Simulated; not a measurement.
## 1T-PbI2 bilayer (AA) in a perpendicular field

Aim: how the 1T-PbI2 bilayer (AA) screens a field along its normal, and what the field does to its bands. A positive field points along +c.

Calculated with an electronic-structure code; plane-wave DFT, PBE-D3(BJ), built-in PAW, in the first sound run; inputs show where later runs differ.

### Step 1. Set-up

The cell holds 6 atoms: 4 I and 2 Pb. Cell: a = 4.660 Å, b = 4.660 Å, c = 44.778 Å, α = 90.0°, β = 90.0°, γ = 120.0°. Regions: layer 1: 1T-PbI2, 3 atoms (2 I and 1 Pb); layer 2: 1T-PbI2, 3 atoms (2 I and 1 Pb). Vacuum lies along c.

Structure file:

```cif
data_structure
_symmetry_space_group_name_H-M 'P 1'
_symmetry_Int_Tables_number 1
_cell_length_a 4.6600
_cell_length_b 4.6600
_cell_length_c 44.7777
_cell_angle_alpha 90.000
_cell_angle_beta 90.000
_cell_angle_gamma 120.000
_cell_volume 842.10
loop_
_atom_site_label
_atom_site_type_symbol
_atom_site_fract_x
_atom_site_fract_y
_atom_site_fract_z
_atom_site_occupancy
I1 I 0.66667 0.33333 0.42320 1
Pb2 Pb 0.00000 0.00000 0.44318 1
I3 I 0.33333 0.66667 0.46315 1
I4 I 0.66667 0.33333 0.53685 1
Pb5 Pb 0.00000 0.00000 0.55682 1
I6 I 0.33333 0.66667 0.57680 1
```

### Step 2. Relaxation

The starting cell is a guess, so the in-plane lattice and the atoms are relaxed first, with the slab cut off from its images along the normal.

Input file input.yaml:

```yaml
crystal:
  lattice:
    - [4.66, 0.0, 0.0]
    - [-2.33, 4.0356783816, 0.0]
    - [0.0, 0.0, 44.7777087644]
  atoms:
    - { symbol: I, position: [0.6666666667, 0.3333333333, 0.4232016448] }
    - { symbol: Pb, position: [0.0, 0.0, 0.4431764764] }
    - { symbol: I, position: [0.3333333333, 0.6666666667, 0.463151308] }
    - { symbol: I, position: [0.6666666667, 0.3333333333, 0.536848692] }
    - { symbol: Pb, position: [0.0, 0.0, 0.5568235236] }
    - { symbol: I, position: [0.3333333333, 0.6666666667, 0.5767983552] }
  periodic: [true, true, false]
kpoints:
  mp_grid: { grid: [12, 12, 1] }
hamiltonian:
  xc: pbe
  dispersion: d3bj
scf:
  occupations: { method: fermi_dirac, width: 0.05 }
  convergence: { dr2_threshold: 1.0e-09 }
relax:
  f_tol: 0.004
  max_steps: 90
  cell: {}
output:
  write_potential: true
  write_density: true
  volumetric_format: npy
```

Run with:

```console
> dft run input.yaml --threads 4 --pin off --max-ram 12288MiB --backend cpu --events-out ev --progress --plain --runs-dir out
```

Numbers of over 12 decimals in the logs are rounded to 6 here.

Log:

```text
Warning: relax.cell: scf.convergence.dr2_threshold = 1e-9 eV is looser than the 2.10631962002e-10 eV advised for a relaxation that steers and ends on the stress (1e-10 eV for each atom of the cell: 6, times the square of relax.cell.stress_2d_tol = 0.05 N/m over 16.9 Å (the atoms' height at the walk's start and 5 Å past either face), 2.962e-2 GPa, over a crystal's default 0.05). What an SCF threshold leaves in a stress goes as its square root, and in the free energy as the threshold itself, and one threshold admits the most on a small cell: [figures from the program's tests cut] Set scf.convergence.dr2_threshold to 2.10631962002e-10 eV or tighter. [rest of the remark cut]
Engine: dft, x86_64-unknown-linux-gnu
Pseudopotentials: kind: paw
Pseudopotential: I, paw, valence charge 17, recommended cutoff 420 eV (normal), I.paw
Pseudopotential: Pb, paw, valence charge 14, recommended cutoff 420 eV (normal), Pb.paw
Functional definition: PBE
  parameter kappa = 0.804
  parameter beta = 0.066725
  exchange = pbe_x(kappa = kappa, mu = beta*pi^2/3)
  correlation = pbe_c(beta = beta)
Crystal: 6 atoms, lattice volume = 842.101 Å³
Basis set: ecut = 420 eV, 16535 PW (Γ), exchange–correlation on 64×64×600 points (8 copies of the dense FFT grid, shifted against one another)
Bands: 58, of which v1, the nominal top of the filled ones, is band 48 counted from 1 (47 counted from 0)
Symmetry: 12 space group operations
Space group: P-3m1 (ITA 164), of the structure as read, at distance tolerance 9.4e-5 Å
k-points: 19 of 144
Non-local potential: I, projectors of the file, l = 0: 2, l = 1: 2, l = 2: 2, l = 3: 2
Non-local potential: Pb, projectors of the file, l = 0: 2, l = 1: 2, l = 2: 2, l = 3: 2
PAW form: soft (Blöchl's): semilocal exchange-correlation on the pseudo side does not see the compensation charge
PAW one-centre angular grid: I, 590 points (default); XC on 64 Gauss nodes
PAW one-centre angular grid: Pb, 590 points (default); XC on 64 Gauss nodes
Initial density: superposition of atomic densities (neutral atoms: chi_scale 0, normalization atom), corrected by the library's trained network
Initial wavefunctions: pseudopotential atomic-orbital guess
Functional: x = pbe(κ = 0.804, μ = 0.219515), c = pbe(β = 0.066725)
SCF iter   1: F=—  HF=-53862.605996 eV  |F-HF|=—  |Δ(HF+E_count)|=         —  Δρ=1.19e-3  dr2=3.24e-2  ethr=1.77e-3  ⟨swp⟩=19.6  Hψ=8100  notcnv=0  defer=14
preconditioner: auto → Resta (q_TF=auto, 1.900 Å⁻¹)  ε∞=1.5  [insulator: Δε(μ)=1.223 eV  Ē_g=14.053 eV  σ=0.050 eV  W_gap=1.00  n_scr=116 (ndim 8)  ℏωp=9.6 eV  f_vac=0.762  D(μ)=0.00/eV (n_scr^D=0)  ε∞_Penn≈1.5  vacuum switching on, ρ_ref=1.4e-2 e/Å³]
SCF iter   2: F=—  HF=-53862.608825 eV  |F-HF|=—  |Δ(HF+E_count)|=   2.83e-3  Δρ=7.21e-4  dr2=1.40e-2  ethr=3.38e-5  ⟨swp⟩=4.2  Hψ=2947  notcnv=0  defer=67
SCF iter   3: F=—  HF=-53862.608184 eV  |F-HF|=—  |Δ(HF+E_count)|=   6.42e-4  Δρ=4.14e-4  dr2=4.74e-3  ethr=1.46e-5  ⟨swp⟩=3.4  Hψ=2062  notcnv=0  defer=67
SCF iter   4: F=—  HF=-53862.608263 eV  |F-HF|=—  |Δ(HF+E_count)|=   7.89e-5  Δρ=2.05e-4  dr2=6.19e-4  ethr=4.94e-6  ⟨swp⟩=2.7  Hψ=1542  notcnv=0  defer=67
SCF iter   5: F=—  HF=-53862.608695 eV  |F-HF|=—  |Δ(HF+E_count)|=   4.32e-4  Δρ=6.56e-5  dr2=4.37e-5  ethr=6.45e-7  ⟨swp⟩=3.5  Hψ=2247  notcnv=0  defer=67
SCF iter   6: F=—  HF=-53862.608755 eV  |F-HF|=—  |Δ(HF+E_count)|=   6.03e-5  Δρ=1.92e-5  dr2=4.02e-6  ethr=4.55e-8  ⟨swp⟩=3.9  Hψ=2581  notcnv=0  defer=67
SCF iter   7: F=—  HF=-53862.608790 eV  |F-HF|=—  |Δ(HF+E_count)|=   3.53e-5  Δρ=3.96e-6  dr2=1.71e-7  ethr=4.18e-9  ⟨swp⟩=3.1  Hψ=2073  notcnv=0  defer=70
SCF iter   8: F=—  HF=-53862.608790 eV  |F-HF|=—  |Δ(HF+E_count)|=   1.24e-7  Δρ=1.44e-6  dr2=1.25e-8  ethr=1.78e-10  ⟨swp⟩=3.4  Hψ=2378  notcnv=0  defer=71
SCF iter   9: F=—  HF=-53862.608790 eV  |F-HF|=—  |Δ(HF+E_count)|=   4.56e-8  Δρ=6.81e-7  dr2=2.89e-9  ethr=1.30e-11  ⟨swp⟩=3.1  Hψ=2345  notcnv=0  defer=71
SCF iter  10: F=-53862.608790 eV  HF=-53862.608790 eV  |F-HF|=6.33e-10  |Δ(HF+E_count)|=  1.46e-11  Δρ=1.25e-7  dr2=8.56e-11  ethr=1.04e-12  ⟨swp⟩=12.7  Hψ=8295  notcnv=0
SCF 1 converged in 10 iterations: F = -53862.608790 eV  dr2 = 8.56e-11
  greatest PAW one-centre occupation: 0.999 electrons in one spin orbital (limit 2), on the I atom at site 3 (counted from 0), in its partial waves of l = 2
relax step   1: F+E_penalty+E_count = -53862.60879041 eV  Δ(F+E_penalty+E_count) = +0.000e0 eV  max|allowed force component| = 4.158e0 eV/Å  Δτ_max = 0.0000 Å  P = +33.302 N/m  Ω = 842.101 Å³  fix = [c, alpha, beta]  reactions: c +0.000 N/m  (10 SCF iters, accepted)
Crystal: 6 atoms, lattice volume = 877.505 Å³
Basis set: ecut = 420 eV, 16991 PW (Γ), exchange–correlation on 64×64×600 points (8 copies of the dense FFT grid, shifted against one another)
Initial density: handed on by an earlier stage of this run
Initial wavefunctions: those handed on with the density
iter 1 solved again at ethr=6.48e-5 eV; its pass at ethr=3.10e-3 eV (dr2=6.22e-2 eV) is discarded
SCF iter   1: F=—  HF=-53866.472237 eV  |F-HF|=—  |Δ(HF+E_count)|=         —  Δρ=1.76e-3  dr2=6.41e-2  ethr=6.48e-5  ⟨swp⟩=4.7  Hψ=8049  notcnv=0
preconditioner: auto → Resta (q_TF=auto, 1.887 Å⁻¹)  ε∞=1.5  [insulator: Δε(μ)=1.395 eV  Ē_g=13.738 eV  σ=0.050 eV  W_gap=1.00  n_scr=116 (ndim 8)  ℏωp=9.4 eV  f_vac=0.757  D(μ)=0.00/eV (n_scr^D=0)  ε∞_Penn≈1.5  vacuum switching on, ρ_ref=1.4e-2 e/Å³]
SCF iter   2: F=—  HF=-53866.455855 eV  |F-HF|=—  |Δ(HF+E_count)|=   1.64e-2  Δρ=8.22e-4  dr2=5.51e-3  ethr=6.48e-5  ⟨swp⟩=4.3  Hψ=2222  notcnv=0  defer=8
SCF iter   3: F=—  HF=-53866.456284 eV  |F-HF|=—  |Δ(HF+E_count)|=   4.29e-4  Δρ=4.24e-4  dr2=4.01e-3  ethr=5.74e-6  ⟨swp⟩=3.6  Hψ=2234  notcnv=0  defer=8
SCF iter   4: F=—  HF=-53866.456119 eV  |F-HF|=—  |Δ(HF+E_count)|=   1.65e-4  Δρ=2.33e-4  dr2=1.39e-3  ethr=4.18e-6  ⟨swp⟩=2.6  Hψ=1682  notcnv=0  defer=8
SCF iter   5: F=—  HF=-53866.456061 eV  |F-HF|=—  |Δ(HF+E_count)|=   5.79e-5  Δρ=9.70e-5  dr2=1.70e-4  ethr=1.45e-6  ⟨swp⟩=2.2  Hψ=1494  notcnv=0  defer=8
SCF iter   6: F=—  HF=-53866.456073 eV  |F-HF|=—  |Δ(HF+E_count)|=   1.20e-5  Δρ=2.14e-5  dr2=5.74e-6  ethr=1.77e-7  ⟨swp⟩=2.9  Hψ=1757  notcnv=0  defer=8
SCF iter   7: F=—  HF=-53866.456110 eV  |F-HF|=—  |Δ(HF+E_count)|=   3.75e-5  Δρ=6.40e-6  dr2=2.14e-7  ethr=5.98e-9  ⟨swp⟩=3.3  Hψ=2192  notcnv=0  defer=10
SCF iter   8: F=—  HF=-53866.456110 eV  |F-HF|=—  |Δ(HF+E_count)|=   6.84e-8  Δρ=2.87e-6  dr2=5.23e-8  ethr=2.23e-10  ⟨swp⟩=3.0  Hψ=2310  notcnv=0  defer=10
[...]
relax step   8: F+E_penalty+E_count = -53869.81958600 eV  Δ(F+E_penalty+E_count) = -1.103e-1 eV  max|allowed force component| = 9.132e-2 eV/Å  Δτ_max = 0.2000 Å  P = -0.616 N/m  Ω = 883.559 Å³  energy of the carried Pulay correction = -1.450e-3 eV  fix = [c, alpha, beta]  reactions: c -0.000 N/m  (9 SCF iters, accepted)
relax step   9: F+E_penalty+E_count = -53869.90086846 eV  Δ(F+E_penalty+E_count) = -8.128e-2 eV  max|allowed force component| = 7.113e-2 eV/Å  Δτ_max = 0.1951 Å  P = -0.408 N/m  Ω = 853.150 Å³  energy of the carried Pulay correction = -3.934e-4 eV  fix = [c, alpha, beta]  reactions: c -0.000 N/m  (9 SCF iters, accepted)
relax step  10: F+E_penalty+E_count = -53869.94960718 eV  Δ(F+E_penalty+E_count) = -4.874e-2 eV  max|allowed force component| = 3.633e-2 eV/Å  Δτ_max = 0.1948 Å  P = -0.159 N/m  Ω = 824.351 Å³  energy of the carried Pulay correction = +6.429e-4 eV  fix = [c, alpha, beta]  reactions: c -0.000 N/m  (10 SCF iters, accepted)
relax step  11: F+E_penalty+E_count = -53869.96570270 eV  Δ(F+E_penalty+E_count) = -1.610e-2 eV  max|allowed force component| = 2.242e-2 eV/Å  Δτ_max = 0.1866 Å  P = +0.145 N/m  Ω = 799.488 Å³  energy of the carried Pulay correction = +1.567e-3 eV  fix = [c, alpha, beta]  reactions: c +0.000 N/m  (10 SCF iters, accepted)
relax step  12: F+E_penalty+E_count = -53869.96659373 eV  Δ(F+E_penalty+E_count) = -8.910e-4 eV  max|allowed force component| = 6.148e-3 eV/Å  Δτ_max = 0.0363 Å  P = -0.052 N/m  Ω = 805.576 Å³  energy of the carried Pulay correction = +1.338e-3 eV  fix = [c, alpha, beta]  reactions: c -0.000 N/m  (9 SCF iters, accepted)
relax step  13: F+E_penalty+E_count = -53869.96670286 eV  Δ(F+E_penalty+E_count) = -1.091e-4 eV  max|allowed force component| = 1.144e-3 eV/Å  Δτ_max = 0.0038 Å  P = -0.002 N/m  Ω = 804.358 Å³  energy of the carried Pulay correction = +1.384e-3 eV  fix = [c, alpha, beta]  reactions: c -0.000 N/m  (7 SCF iters, accepted)
Initial wavefunctions: pseudopotential atomic-orbital guess (no wavefunctions were taken with the density)
iter 1 solved again at ethr=1.23e-6 eV; its pass at ethr=3.10e-3 eV (dr2=1.18e-3 eV) is discarded
SCF iter   1: F=—  HF=-53869.965450 eV  |F-HF|=—  |Δ(HF+E_count)|=         —  Δρ=2.42e-5  dr2=9.12e-7  ethr=1.23e-6  ⟨swp⟩=4.9  Hψ=10212  notcnv=0
eigensolver tolerance schedule: the retry pair's looser diagonalisation over-reported the residual by 1296.22 of it (diagonalisation noise at 1.06 of the residual, at the tolerance the schedule requests for it); recorded, not acted on — ethr = c·dr2/N_el stays at c = 1.0e-1
preconditioner: auto → Resta (q_TF=auto, 1.914 Å⁻¹)  ε∞=1.5  [insulator: Δε(μ)=2.446 eV  Ē_g=13.269 eV  σ=0.050 eV  W_gap=1.00  n_scr=116 (ndim 8)  ℏωp=9.8 eV  f_vac=0.681  D(μ)=0.00/eV (n_scr^D=0)  ε∞_Penn≈1.5  vacuum switching on, ρ_ref=1.3e-2 e/Å³]
SCF iter   2: F=—  HF=-53869.965517 eV  |F-HF|=—  |Δ(HF+E_count)|=   6.67e-5  Δρ=1.16e-5  dr2=1.90e-7  ethr=9.50e-10  ⟨swp⟩=4.4  Hψ=3288  notcnv=0
SCF iter   3: F=—  HF=-53869.965517 eV  |F-HF|=—  |Δ(HF+E_count)|=   2.37e-7  Δρ=2.97e-6  dr2=7.44e-8  ethr=1.98e-10  ⟨swp⟩=2.8  Hψ=2130  notcnv=0
SCF iter   4: F=—  HF=-53869.965517 eV  |F-HF|=—  |Δ(HF+E_count)|=  1.09e-10  Δρ=9.29e-7  dr2=1.28e-8  ethr=7.75e-11  ⟨swp⟩=3.7  Hψ=2314  notcnv=0
SCF iter   5: F=—  HF=-53869.965517 eV  |F-HF|=—  |Δ(HF+E_count)|=   1.48e-9  Δρ=3.83e-7  dr2=9.40e-9  ethr=1.34e-11  ⟨swp⟩=3.3  Hψ=1899  notcnv=0
SCF iter   6: F=-53869.965517 eV  HF=-53869.965517 eV  |F-HF|=3.49e-10  |Δ(HF+E_count)|=   1.20e-9  Δρ=1.51e-7  dr2=2.25e-10  ethr=1.04e-12  ⟨swp⟩=14.6  Hψ=8009  notcnv=0
SCF 14 converged in 6 iterations: F = -53869.965517 eV  dr2 = 2.25e-10
relax step  14: F+E_penalty+E_count = -53869.96551707 eV  Δ(F+E_penalty+E_count) = +1.186e-3 eV  max|allowed force component| = 1.136e-3 eV/Å  Δτ_max = 0.0000 Å  P = -0.007 N/m  Ω = 804.358 Å³  fix = [c, alpha, beta]  reactions: c -0.000 N/m  stress off target by 7.20e-3 N/m on what of the cell is left free  SCF on the basis re-selected at this cell (its energy is not comparable with the rows above)  (6 SCF iters)
basis re-selected at this cell: Δ(F+E_penalty+E_count) = +1.186e-3 eV, ΔP = -0.005 N/m vs the last step (what re-selecting the basis moved, of the pressure what is left beyond the Pulay correction that the steps carried, after the strain that the cell walked since its last selection, with what the two solves' SCF thresholds leave and, on support functions, any second-order correction that the steps lacked; it is no m [...]
WARN: The output density's exchange-correlation potential varies sharply where the density is thin. Do not read a vacuum level from v_tot or v_xc, or from such a field of the output density. On a cell that repeats whose density bears no net charge and no dipole along the vacuum's axis use v_es (v_loc + v_h of the components); under efield.dipole_correction with no amplitude use v_es + v_field, which holds any externa [...]
SCF converged after 6 iterations
Free energy (F): -53869.965517 eV
Harris-Foulkes:  -53869.965517 eV  (|F-HF|=3.49e-10)
Internal energy: -53869.965517 eV  (E = F + TS)
E sigma→0 (E₀):  -53869.965517 eV
Fermi energy:    -4.954543 eV
--- Per-component energies (eV) ---
  E_band       = -2821.812433
  E_kinetic    = 1326.857892
  E_local      = -322761.125360  (includes V_loc(G=0)·N_el)
  E_nonlocal   = 336.005942
  E_hartree    = 160689.622936
  E_xc         = -953.623901
  E_vxc        = -778.277024  (∫ρ·V_xc dr)
  E_paw        = -40069.679500  (= ΣΔE_a)
  E_vpaw       = -2324.515894  (= ΣTr[D̂ρ^β])
  E_aug_tail   = 0.000094  (compensation charges beyond the density's cutoff)
  E_ewald      = 147563.524815
  E_disp       = -1.548435  (pairwise vdW)
  E_smearing   = -0.000000  (= −TS)
  E_closure    = -0.000000  (closes the sum)
  Σ components = -53869.965517   (vs F -53869.965517, Δ=0.00e0)
--- Forces (eV/Å), atoms counted from 1 ---
  atom   1  I      0.00000000    -0.00000000    -0.00075740
  atom   2  Pb     0.00000000     0.00000000     0.00057895
  atom   3  I      0.00000000     0.00000000     0.00113557
  atom   4  I     -0.00000000    -0.00000000    -0.00113557
  atom   5  Pb     0.00000000    -0.00000000    -0.00057895
  atom   6  I     -0.00000000     0.00000000     0.00075740
  max |Σ_I F_I| component: 2.17e-19 eV/Å
--- 2D stress c σ (N/m, compression-positive) ---
       -0.007196      -0.000000      -0.000000
       -0.000000      -0.007196       0.000000
       -0.000000       0.000000      -0.000000
  P = ½ c Tr σ = -0.0072 N/m
--- Band table (eV; the first three rows and the last of 19) ---
  k-point 0: bands = [... 44 lower, -6.8955, -6.8378, -6.8378, -6.2816, -3.8097, -3.6667, -2.8903, -2.8903, ... 6 higher]
  k-point 1: bands = [... 44 lower, -6.9104, -6.8160, -6.5499, -6.2556, -3.5897, -3.4848, -2.9144, -2.8285, ... 6 higher]
  k-point 2: bands = [... 44 lower, -6.9324, -6.8090, -6.4087, -6.2770, -3.3546, -3.1604, -2.8130, -2.6772, ... 6 higher]
  k-point 18: bands = [... 44 lower, -7.0693, -7.0693, -6.7054, -6.3810, -2.6784, -2.6784, -2.2105, -2.2105, ... 6 higher]
  ° read free of the cell's end (the report's vacuum.weakly_bound_levels)
--- Relaxed structure (13 steps of the walk, 13 accepted, 1 SCFs on fresh bases) ---
  F+E_penalty+E_count = -53869.96551707 eV   max|allowed force component| = 1.136e-3 eV/Å   (the final SCF, on the basis selected at the relaxed cell)
  cell:  # Å, volume = 804.3579 Å³
    - [4.554371, 0, 0]
    - [-2.277186, 3.944201, 0]
    - [0, 0, 44.7777087644]
  atoms:
    - { symbol: I, position: [0.666667, 0.333333, 0.379310] }
    - { symbol: Pb, position: [-2.6387325957511044e-17, 0, 0.421755] }
    - { symbol: I, position: [0.333333, 0.666667, 0.464075] }
    - { symbol: I, position: [0.666667, 0.333333, 0.535925] }
    - { symbol: Pb, position: [2.6387325957511044e-17, 0, 0.578245] }
    - { symbol: I, position: [0.333333, 0.666667, 0.620690] }
```

Elapsed: 1.8 min, on 4 threads of Intel Xeon 6975P-C (Granite Rapids), shared host; peak memory 1.9 GiB.

The steps of the relaxation:

```tsv
step	energy less that of the first step (eV)	largest force component (eV/Å)	volume (Å³)
1	0.0000	4.1580	842.10
2	-3.8473	2.6062	877.50
3	-5.6361	1.6283	897.93
4	-6.4533	0.9287	913.44
5	-6.8025	0.4825	924.48
6	-6.9811	0.2444	926.89
7	-7.1005	0.1249	916.82
8	-7.2108	0.0913	883.56
9	-7.2921	0.0711	853.15
10	-7.3408	0.0363	824.35
11	-7.3569	0.0224	799.49
12	-7.3578	0.0061	805.58
13	-7.3579	0.0011	804.36
14*	-7.3567	0.0011	804.36
```

Relaxation steps marked * repeat the geometry before them on a plane-wave basis chosen anew for their cell, so energy and pressure can jump there.

Forces are held to the 12 operations that the run works with; a distortion that breaks them can't arise in this run.

```tsv
cell as run	before	after	change
a (Å)	4.660	4.554	-2.3 %
b (Å)	4.660	4.554	-2.3 %
```

The atoms that moved most (Å, along periodic axes as changes of fractional coordinates times the final cell, across vacuum about the mean position):

```tsv
atom	dx	dy	dz	length
I1	0.000	0.000	-1.965	1.965
I6	0.000	0.000	1.965	1.965
Pb2	0.000	0.000	-0.959	0.959
Pb5	0.000	0.000	0.959	0.959
I3	0.000	0.000	0.041	0.041
I4	0.000	0.000	-0.041	0.041
```

The relaxed structure:

```xyz
6
Lattice="4.5544 0.0000 0.0000 -2.2772 3.9442 0.0000 0.0000 0.0000 44.7777" Properties=species:S:1:pos:R:3
I     2.2772    1.3147   16.9846
Pb    0.0000    0.0000   18.8852
I     0.0000    2.6295   20.7802
I     2.2772    1.3147   23.9975
Pb    0.0000    0.0000   25.8925
I     0.0000    2.6295   27.7931
```

This step gave:

* gap on the k-mesh: 2.446 eV

The lattice constant a goes from 4.660 to 4.554 Å.

[end of part 1 of 4]

[Logs are printed without paths, hosts, clocks, repeated set-up lines and the standing remarks that a program may print on its own settings, such as how far it seeks lower states.]

[Hosts, paths, dates, database ids (printed as entryN), source tags and the programs' standing remarks are cut or masked in the printed files.]

[Maps of the electrostatic potential energy from the program leave out the sawtooth potential of an applied field or a dipole correction, so their vacuum need not be flat; planar profiles and work functions include it.]
